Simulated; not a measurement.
# Calculated records

```
! title: I(V) of Os(0001) / 5.5 Å vacuum / Re(0001)
! method: plane-wave DFT, LDA, PAW files; density and current solved under bias between two reservoirs (Landauer), atoms on ideal sites; PAW set soft_1 (and 1 further level or step)
! program: unnamed code
! settings of one run: cutoff 420 eV, 8×8×1 k-mesh, Fermi-Dirac occupations, smearing width 0.1 eV, left face Os(0001), right face Re(0001), gap 5.5 A, plane to plane, PAW set soft 1
! cost: 1 run, 9.5 min in all on 4 threads of Arm Neoverse V2, shared host (the runs of this entry)
! notes: The program’s warnings: xc potential rough in thin density. Spin-orbit coupling is left out, which matters for Os and Re.
! conductance at 0 V: 3.2e13 S/m²
! current density at -0.6 V: -1.51e13 A/m²
! current density at -0.3 V: -6.29e12 A/m²
! current density at 0.3 V: 8.64e12 A/m²
! current density at 0.6 V: 2.30e13 A/m²
! voltage drop at 0.6 V: 0.557 V
CELL_PARAMETERS angstrom
2.73410 0.00000 0.00000
-1.36705 2.36780 0.00000
0.00000 0.00000 65.98684
ATOMIC_POSITIONS crystal
Os 0.33333 0.66667 0.10608
Os 0.66667 0.33333 0.13881
Os 0.33333 0.66667 0.17154
Os 0.66667 0.33333 0.20428
Os 0.33333 0.66667 0.23701
Os 0.66667 0.33333 0.26974
Os 0.33333 0.66667 0.30247
Os 0.66667 0.33333 0.33520
Os 0.33333 0.66667 0.36793
Os 0.66667 0.33333 0.40067
Os 0.33333 0.66667 0.43340
Os 0.66667 0.33333 0.46613
Re 0.66667 0.33333 0.54948
Re 0.33333 0.66667 0.58392
Re 0.66667 0.33333 0.61837
Re 0.33333 0.66667 0.65281
Re 0.66667 0.33333 0.68725
Re 0.33333 0.66667 0.72170
Re 0.66667 0.33333 0.75614
Re 0.33333 0.66667 0.79059
Re 0.66667 0.33333 0.82503
Re 0.33333 0.66667 0.85947
Re 0.66667 0.33333 0.89392
```

[Logs are printed without paths, hosts, clocks, repeated set-up lines and the standing remarks that a program may print on its own settings, such as how far it seeks lower states.]

[Hosts, paths, dates, database ids (printed as entryN), source tags and the programs' standing remarks are cut or masked in the printed files.]
